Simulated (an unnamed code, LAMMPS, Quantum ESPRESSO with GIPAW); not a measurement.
# NMR parameters of a model of borosilicate glass, Si7B2Li2O18, part 2 of 3

LAMMPS, the unnamed code and Quantum ESPRESSO with GIPAW; PBE.

So far: Making the glass; DFT relaxation.

### Step 3. Field gradients

Nuclei with spin above ½ feel the field gradient, which sets the width and offset of their lines. It is a ground-state property, so one SCF run gives it.

This step: DFT, PBE, plane waves, PAW, scalar-relativistic, field gradients; PAW set soft_1, on the relaxed atoms.

The input, input.yaml:

```yaml
crystal:
  lattice:
    - [7.08366224, 0.26250886, -0.04459361]
    - [0.26250886, 7.78848915, -0.34534177]
    - [-0.04459361, -0.34534177, 7.48473232]
  atoms:
    - { symbol: Si, position: [0.46495255, 0.11266213, 0.39062198] }
    - { symbol: Si, position: [0.03785752, 0.1531354, 0.45605846] }
[... 21 atom lines left out ...]
    - { symbol: O, position: [0.2392717, 0.11299738, 0.35302976] }
    - { symbol: O, position: [0.327042, 0.03909017, 0.83629062] }
    - { symbol: O, position: [0.47224646, 0.54759615, 0.24902642] }
    - { symbol: O, position: [0.47734016, 0.34520157, 0.92887116] }
    - { symbol: O, position: [0.75487081, 0.72834478, 0.7210807] }
    - { symbol: O, position: [0.56089949, 0.21102417, 0.23793817] }
  symmetry: { detect: false }
kpoints:
  mp_grid: { grid: [2, 2, 2] }
scf:
  occupations: { method: fixed }
hamiltonian:
  xc: pbe
  pseudopotentials: { kind: paw, frozen_core: stored, paw: { folder: soft_1 } }
output:
  forces: true
  stress: true
  efg: { quadrupole_moments_barn: { B: 0.04059, Li: -0.0401, O: -0.02558 } }
  write_density: true
  write_potential: true
  elf: true
  volumetric_format: npy
```

Launch:

```bash
$ dft run input.yaml --threads 4 --pin off --max-ram 14336MiB --backend cpu --events-out ev --progress --plain --runs-dir out
```

What it wrote:

```text
[... set-up, SCF cycles and energies left out ...]
--- PAW observables at the nuclei: V_zz in 10²¹ V/m², potentials from the cell's mean, atoms counted from 1 ---
  atom   1  Si V_zz =    +1.064107   η = 0.5345   by run symmetry: not_imposed
            electrostatic potential = -1352.383099 V   contact ρ = none
  atom   2  Si V_zz =    -0.537132   η = 0.5133   by run symmetry: not_imposed
            electrostatic potential = -1352.304535 V   contact ρ = none
  atom   3  Si V_zz =    +1.035293   η = 0.4938   by run symmetry: not_imposed
            electrostatic potential = -1352.573955 V   contact ρ = none
  atom   4  Si V_zz =    -2.855533   η = 0.5865   by run symmetry: not_imposed
            electrostatic potential = -1352.581656 V   contact ρ = none
  atom   5  Si V_zz =    -1.265613   η = 0.5696   by run symmetry: not_imposed
            electrostatic potential = -1352.255480 V   contact ρ = none
  atom   6  Si V_zz =    -1.361840   η = 0.9949   by run symmetry: not_imposed
            electrostatic potential = -1352.578007 V   contact ρ = none
  atom   7  Si V_zz =    -4.114388   η = 0.1827   by run symmetry: not_imposed
            electrostatic potential = -1353.389983 V   contact ρ = none
  atom   8  B  V_zz =    +2.526477   η = 0.1901   by run symmetry: not_imposed   C_q = +2.4796 MHz
            electrostatic potential = -317.830546 V   contact ρ = none
  atom   9  B  V_zz =    +2.257852   η = 0.7220   by run symmetry: not_imposed   C_q = +2.2160 MHz
            electrostatic potential = -318.964712 V   contact ρ = none
  atom  10  Li V_zz =    -0.480042   η = 0.2070   by run symmetry: not_imposed   C_q = +0.4655 MHz
            electrostatic potential = -165.605694 V   contact ρ = none
  atom  11  Li V_zz =    -0.472860   η = 0.3114   by run symmetry: not_imposed   C_q = +0.4585 MHz
            electrostatic potential = -165.685046 V   contact ρ = none
  atom  12  O  V_zz =    +8.935492   η = 0.5726   by run symmetry: not_imposed   C_q = -5.5268 MHz
            electrostatic potential = -616.856063 V   contact ρ = none
  atom  13  O  V_zz =    +9.764976   η = 0.2986   by run symmetry: not_imposed   C_q = -6.0398 MHz
            electrostatic potential = -616.862425 V   contact ρ = none
  atom  14  O  V_zz =    +9.606389   η = 0.3390   by run symmetry: not_imposed   C_q = -5.9418 MHz
            electrostatic potential = -616.963543 V   contact ρ = none
  atom  15  O  V_zz =   +10.659696   η = 0.0374   by run symmetry: not_imposed   C_q = -6.5933 MHz
            electrostatic potential = -617.253077 V   contact ρ = none
  atom  16  O  V_zz =    -5.561736   η = 0.5758   by run symmetry: not_imposed   C_q = +3.4401 MHz
            electrostatic potential = -618.808148 V   contact ρ = none
  atom  17  O  V_zz =    +9.507828   η = 0.5827   by run symmetry: not_imposed   C_q = -5.8808 MHz
            electrostatic potential = -617.138705 V   contact ρ = none
  atom  18  O  V_zz =    +8.948383   η = 0.4875   by run symmetry: not_imposed   C_q = -5.5348 MHz
            electrostatic potential = -617.094132 V   contact ρ = none
  atom  19  O  V_zz =    +9.018828   η = 0.1703   by run symmetry: not_imposed   C_q = -5.5783 MHz
            electrostatic potential = -617.401430 V   contact ρ = none
  atom  20  O  V_zz =    +9.568277   η = 0.3014   by run symmetry: not_imposed   C_q = -5.9182 MHz
            electrostatic potential = -616.818115 V   contact ρ = none
  atom  21  O  V_zz =   +10.440873   η = 0.7399   by run symmetry: not_imposed   C_q = -6.4579 MHz
            electrostatic potential = -617.006485 V   contact ρ = none
  atom  22  O  V_zz =   +10.912262   η = 0.1117   by run symmetry: not_imposed   C_q = -6.7495 MHz
            electrostatic potential = -616.971706 V   contact ρ = none
  atom  23  O  V_zz =    +9.639807   η = 0.2172   by run symmetry: not_imposed   C_q = -5.9624 MHz
            electrostatic potential = -617.464553 V   contact ρ = none
  atom  24  O  V_zz =    +9.498930   η = 0.1767   by run symmetry: not_imposed   C_q = -5.8753 MHz
            electrostatic potential = -617.014719 V   contact ρ = none
  atom  25  O  V_zz =    +9.600139   η = 0.3560   by run symmetry: not_imposed   C_q = -5.9379 MHz
            electrostatic potential = -617.001140 V   contact ρ = none
  atom  26  O  V_zz =    +9.434614   η = 0.3857   by run symmetry: not_imposed   C_q = -5.8355 MHz
            electrostatic potential = -617.355908 V   contact ρ = none
  atom  27  O  V_zz =    +9.224006   η = 0.3934   by run symmetry: not_imposed   C_q = -5.7052 MHz
            electrostatic potential = -617.120091 V   contact ρ = none
  atom  28  O  V_zz =    +4.613307   η = 0.5064   by run symmetry: not_imposed   C_q = -2.8534 MHz
            electrostatic potential = -619.079145 V   contact ρ = none
  atom  29  O  V_zz =   +10.155557   η = 0.1437   by run symmetry: not_imposed   C_q = -6.2814 MHz
            electrostatic potential = -617.062700 V   contact ρ = none
--- Band table (eV; the first three rows and the last of 8) ---
[...]
```

The job ended after 11 s (4 threads of Arm Neoverse V1, shared host; peak memory 1.2 GiB).

The largest coupling is 6.7 MHz, on O22 (bridging Si-O-Si).

ELF in the bc plane at fractional x = 0.038, with atoms of Si and Li and O within 0.2 Å of it. It is the smooth field of the valence electrons, not physical close to the nuclei.

Ten even steps from '_' (0.00) to '@' (0.90), each cell a mean:
```
**--..____________________________::++%%%%##
##++::__________________________..++%%@@%%%%
%%++::......____________________::##@@##++%%
##----======::..________________::##@@##++%%
==--**%%%%##++::________________..++%%%%%%%%
::**%%%%@@@@**::__________________::**##**==
--####++%%@@**..____________====____::--::..
==##%%##%%##--____________--@@@@==__________
::**%%@@%%==....::::..____::##%%::__________
..--++**==::--++**++::______....____________
--::..::..==##%%%%##--__________________::::
**==::::::**%%%%%%##==________________..==**
**++::..::**%%%%%%**--....____________::**##
**==::..::==******==::--::..__________--++**
==::......::------::==**++::__________::==++
....________....::==##%%%%==..________..::::
________________::++%%@@%%**::______________
________________..==**####++::______________
__________________..--++++--..______________
____________________..::::..________________
--..________________________________..--====
```
Columns run along b (7.8 Å), rows up along c (7.5 Å). Atoms in or near the plane, at fractional coordinates: Si at (0.15, 0.46), Li at (0.68, 0.61), O at (0.91, 0.85), O at (0.15, 0.67).

Valence density in the bc plane at fractional x = 0.038, with atoms of Si and Li and O within 0.2 Å of it. It is the smooth field of the valence electrons, not physical close to the nuclei.

Values in e/Å³, 11 rows by 16 columns, each cell a mean:
```
0.3 0.1 0.0 0.0 0.0 0.0 0.0 0.0 0.0 0.0 0.0 0.0 0.1 0.5 1.6 1.2
0.8 0.2 0.1 0.1 0.0 0.0 0.0 0.0 0.0 0.0 0.0 0.0 0.2 1.8 6.4 4.1
0.5 0.9 1.6 0.9 0.2 0.0 0.0 0.0 0.0 0.0 0.0 0.0 0.1 0.6 1.6 1.1
0.4 2.3 5.9 2.9 0.3 0.0 0.0 0.0 0.0 0.0 1.1 1.2 0.1 0.1 0.1 0.1
0.2 0.9 1.8 0.9 0.2 0.1 0.1 0.0 0.0 0.1 2.6 2.3 0.1 0.0 0.0 0.0
0.3 0.3 0.2 0.3 0.6 0.8 0.5 0.2 0.1 0.1 0.1 0.1 0.0 0.0 0.0 0.1
0.5 0.4 0.2 0.3 0.8 1.2 0.7 0.3 0.1 0.1 0.1 0.1 0.0 0.0 0.1 0.3
0.3 0.2 0.1 0.1 0.2 0.3 0.3 0.4 0.5 0.3 0.1 0.1 0.0 0.0 0.1 0.2
0.0 0.0 0.0 0.0 0.0 0.1 0.3 0.8 1.1 0.6 0.1 0.0 0.0 0.0 0.0 0.0
0.0 0.0 0.0 0.0 0.0 0.0 0.1 0.3 0.4 0.2 0.1 0.0 0.0 0.0 0.0 0.0
0.0 0.0 0.0 0.0 0.0 0.0 0.0 0.0 0.0 0.0 0.0 0.0 0.0 0.0 0.1 0.1
```
Columns run along b (7.8 Å), rows up along c (7.5 Å). Atoms in or near the plane, at fractional coordinates: Si at (0.15, 0.46), Li at (0.68, 0.61), O at (0.91, 0.85), O at (0.15, 0.67).

### Step 4. The SCF step for GIPAW

gipaw.x reads the ground state of pw.x, so the SCF is repeated there with files that carry the core reconstruction and a tight threshold.

A patched development version of Quantum ESPRESSO. The PAW files were made with ld1.x from the pslibrary 1.0.0 recipes, with GIPAW reconstruction switched on.

The input, scf.in:

```
&control
  calculation = 'scf'
  prefix = 'x'
  outdir = './tmp/'
  pseudo_dir = './'
/
&system
  ibrav = 0
  nat = 29
  ntyp = 4
  ecutwfc = 50
  ecutrho = 330
  nbnd = 74
  nosym = .true.
/
&electrons
  conv_thr = 1.0d-09
  mixing_beta = 0.7
  electron_maxstep = 100
/
ATOMIC_SPECIES
  Si 28.085 Si.pbe-n-kjpaw_psl.1.0.0-gipaw.UPF
  B 10.810 B.pbe-n-kjpaw_psl.1.0.0-gipaw.UPF
  Li 6.940 Li.pbe-sl-kjpaw_psl.1.0.0-gipaw.UPF
  O 15.999 O.pbe-n-kjpaw_psl.1.0.0-gipaw.UPF
CELL_PARAMETERS angstrom
  7.08366224 0.26250886 -0.04459361
  0.26250886 7.78848915 -0.34534177
  -0.04459361 -0.34534177 7.48473232
ATOMIC_POSITIONS crystal
  Si 0.46495255 0.11266213 0.39062198
  Si 0.03785752 0.15313540 0.45605846
  Si 0.49776976 0.16393250 0.79988241
  Si 0.93578126 0.48291094 0.26949902
  Si 0.77442728 0.85525681 0.29120082
  Si 0.57084627 0.38246169 0.12795170
  Si 0.80759149 0.87573269 0.86869232
  B 0.13993840 0.03191448 0.78662589
  B 0.28891318 0.57165686 0.32431565
  Li 0.52982001 0.68823750 0.57499819
  Li 1.01064527 0.67521715 0.60824704
  O 0.56232774 0.91314893 0.37473657
  O 0.94472971 0.34590421 0.42467270
  O 0.49931346 0.20830495 0.59052714
  O 0.77737553 0.83123400 0.07637697
  O 0.26179691 0.64207887 0.49106166
  O 0.03846556 0.90796772 0.85082633
  O 0.79563758 0.41654375 0.10791138
  O 0.14815774 0.50815160 0.20381633
  O 0.84651902 0.66941091 0.36687926
  O 0.06178963 0.14632489 0.67090874
  O 0.90943340 0.00138960 0.37480622
  O 0.69573710 0.06472520 0.85053539
  O 0.23927170 0.11299738 0.35302976
  O 0.32704200 0.03909017 0.83629062
  O 0.47224646 0.54759615 0.24902642
  O 0.47734016 0.34520157 0.92887116
  O 0.75487081 0.72834478 0.72108070
  O 0.56089949 0.21102417 0.23793817
K_POINTS automatic
  2 2 2 1 1 1
```

Launch:

```bash
$ mpirun -np 4 pw.x -nk 2 -in scf.in > scf.out
```

What it wrote:

```text
bravais-lattice index     =            0
     lattice parameter (alat)  =      13.3956  a.u.
     unit-cell volume          =    2777.4281 (a.u.)^3
     number of atoms/cell      =           29
     number of atomic types    =            4
     number of electrons       =       148.00
     number of Kohn-Sham states=           74
     kinetic-energy cutoff     =      50.0000  Ry
     charge density cutoff     =     330.0000  Ry
     scf convergence threshold =      1.0E-09
     mixing beta               =       0.7000
     number of iterations used =            8  plain     mixing
     Exchange-correlation= SLA-PW-PBX-PBC
                           (   1   4   3   4   0   0   0)
[...]
Si                4.00    28.08500     Si( 1.00)
     B                 3.00    10.81000     B ( 1.00)
     Li                3.00     6.94000     Li( 1.00)
     O                 6.00    15.99900     O ( 1.00)

     No symmetry found
[...]
number of k points=     4
[...]
Dense  grid:   281151 G-vectors     FFT dimensions: (  80,  90,  81)

     Smooth grid:   132609 G-vectors     FFT dimensions: (  64,  72,  64)

     Check: negative core charge=   -0.000003

     Initial potential from superposition of free atoms

     starting charge     147.9863, renormalised to     148.0000
     Starting wfcs are  118 randomized atomic wfcs

     Self-consistent Calculation

     iteration #  1     ecut=    50.00 Ry     beta= 0.70
     Davidson diagonalization with overlap
     ethr =  1.00E-02,  avg # of iterations =  2.0

     negative rho (up, down):  1.748E-05 0.000E+00

     total energy              =   -1127.21521655 Ry
     estimated scf accuracy    <       8.56104598 Ry

     iteration #  2     ecut=    50.00 Ry     beta= 0.70
     Davidson diagonalization with overlap
     ethr =  5.78E-03,  avg # of iterations =  8.8

     negative rho (up, down):  1.201E-04 0.000E+00

     total energy              =   -1132.14718973 Ry
     estimated scf accuracy    <       3.70672188 Ry

     iteration #  3     ecut=    50.00 Ry     beta= 0.70
     Davidson diagonalization with overlap
     ethr =  2.50E-03,  avg # of iterations =  3.2

     negative rho (up, down):  1.339E-04 0.000E+00

     total energy              =   -1132.26699939 Ry
     estimated scf accuracy    <       0.96181791 Ry

     iteration #  4     ecut=    50.00 Ry     beta= 0.70
     Davidson diagonalization with overlap
     ethr =  6.50E-04,  avg # of iterations =  6.2

     negative rho (up, down):  1.017E-04 0.000E+00

     total energy              =   -1132.91954298 Ry
     estimated scf accuracy    <       0.18461152 Ry

     iteration #  5     ecut=    50.00 Ry     beta= 0.70
     Davidson diagonalization with overlap
     ethr =  1.25E-04,  avg # of iterations =  7.5

     negative rho (up, down):  3.715E-05 0.000E+00

     total energy              =   -1133.01541735 Ry
     estimated scf accuracy    <       0.09394575 Ry

     iteration #  6     ecut=    50.00 Ry     beta= 0.70
     Davidson diagonalization with overlap
     ethr =  6.35E-05,  avg # of iterations =  7.0

     negative rho (up, down):  5.562E-05 0.000E+00

     total energy              =   -1132.92946648 Ry
     estimated scf accuracy    <       0.22828421 Ry

[...]
total energy              =   -1133.00561927 Ry
[...]
iteration # 26     ecut=    50.00 Ry     beta= 0.70
     Davidson diagonalization with overlap
     ethr =  3.15E-12,  avg # of iterations =  5.8

     negative rho (up, down):  7.787E-05 0.000E+00

     total energy              =   -1133.00561927 Ry
     estimated scf accuracy    <          1.5E-09 Ry

     iteration # 27     ecut=    50.00 Ry     beta= 0.70
     Davidson diagonalization with overlap
     ethr =  1.01E-12,  avg # of iterations =  4.8

     negative rho (up, down):  7.787E-05 0.000E+00

     total energy              =   -1133.00561927 Ry
     estimated scf accuracy    <          1.5E-09 Ry

     iteration # 28     ecut=    50.00 Ry     beta= 0.70
     Davidson diagonalization with overlap
     ethr =  1.01E-12,  avg # of iterations =  2.0

     negative rho (up, down):  7.786E-05 0.000E+00

     End of self-consistent calculation
     [one-electron energies left out]

!    total energy              =   -1133.00561927 Ry
     total all-electron energy =     -6902.149351 Ry
     estimated scf accuracy    <          7.0E-10 Ry

     The total energy is the sum of the following terms:
     one-electron contribution =    -495.73369199 Ry
     hartree contribution      =     318.49255301 Ry
     xc contribution           =    -193.63125310 Ry
     ewald contribution        =    -330.58131713 Ry
     one-center paw contrib.   =    -431.55191005 Ry

     convergence has been achieved in  28 iterations
[...]
JOB DONE.
```

(Continued in part 3 of 3.)

[Banner, clock, file and message-heading lines were taken out of the pw.x and gipaw.x logs.]

[Logs are printed without paths, hosts, clocks, repeated set-up lines and the standing remarks that a program may print on its own settings, such as how far it seeks lower states.]

[Hosts, paths, dates, database ids (printed as entryN), source tags and the programs' standing remarks are cut or masked in the printed files.]

[Where a shifted k mesh is named, it is that of the shielding runs; field gradients and relaxations by the unnamed code can have run on the unshifted mesh.]

[This study's Quantum ESPRESSO runs used a patched development version (8.0dev).]
